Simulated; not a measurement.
### Cd2C (model cell, started as cuprite): from the cell to its phonons

The structure is cubic, space group Pn-3m (No. 224). Conventional cell: a = 4.881 Å, b = 4.881 Å, c = 4.881 Å, α = 90.00°, β = 90.00°, γ = 90.00°. C has 4 Cd at 2.11 Å nearest. Nearest to Cd lie 2 C at 2.11 Å. Farther neighbours are not listed.

```xyz
6
Lattice="4.8810 0.0000 0.0000 0.0000 4.8810 0.0000 0.0000 0.0000 4.8810" Properties=species:S:1:pos:R:3 pbc="T T T"
C     0.0000    0.0000    0.0000
C     2.4405    2.4405    2.4405
Cd    1.2202    1.2202    1.2202
Cd    3.6607    3.6607    1.2202
Cd    3.6607    1.2202    3.6607
Cd    1.2202    3.6607    3.6607
```

```yaml
method: DFT PBEsol, scalar-relativistic, plane waves, PAW
program: unnamed code
settings_of_one_run: cutoff 420 eV, 6×6×6 k-mesh, 2×2×2 q-mesh, fixed occupations
cost: 5 runs, 4.7 min in all on 8 threads of Arm Neoverse V2, shared host (the runs of this entry)
notes: The structure was built from a prototype and need not be the compound’s stable phase. The program’s warnings: phonon interpolation lacks quadrupole term. The program warns that the interpolation holds no quadrupole term, so branches close to Γ can be off in this crystal. The starting cell was built on a prototype and not taken from a measurement, so the phase need not exist. With the macroscopic field of the longitudinal modes the top of the zone-centre spectrum lies at 632 cm⁻¹, against 598 cm⁻¹ without it. With the field response the log warns that the k mesh is coarse for the force constants too, so the frequencies may not be converged. These are harmonic frequencies at zero temperature: anharmonic shifts, linewidths and thermal expansion are left out.
space_group_after_relaxation_within_0p01_a: Pn-3m
volume_per_atom: 19.4 Å³
gap_on_the_k_mesh: 0.582 eV
highest_optical_mode_at_the_zone_centre_no_lo_to_term: 598 cm⁻¹
top_of_the_zone_centre_spectrum_with_the_field: 632 cm⁻¹
lowest_optical_zone_centre_mode: 56.9 cm⁻¹
mean_high_frequency_dielectric_constant: 12.2
mean_static_dielectric_constant: 13.8
largest_born_charge_third_of_the_trace: -2.57 e
lowest_mode_on_the_q_mesh_acoustic_modes_at_gamma_apart: 33.4 cm⁻¹
highest_frequency_on_the_path_or_at_a_solved_wavevector: 632 cm⁻¹
zero_point_energy_per_atom: 46.6 meV
heat_capacity_at_300_k: 20.9 J/(mol atoms K)
vibrational_entropy_at_300_k: 34.8 J/(mol atoms K)
debye_temperature_second_moment: 632 K
imaginary_modes_on_the_2x2x2_q_mesh: none
```

The structure is a minimum as far as tested: no mode is imaginary at the 4 irreducible wavevectors of the 2×2×2 mesh, and the softest away from the acoustic zeros lies at 33 cm⁻¹. Without the field, the optical modes at Γ span 57 to 598 cm⁻¹.

[Logs are printed without paths, hosts, clocks, repeated set-up lines and the standing remarks that a program may print on its own settings, such as how far it seeks lower states.]

[Hosts, paths, dates, database ids (printed as entryN), source tags and the programs' standing remarks are cut or masked in the printed files.]
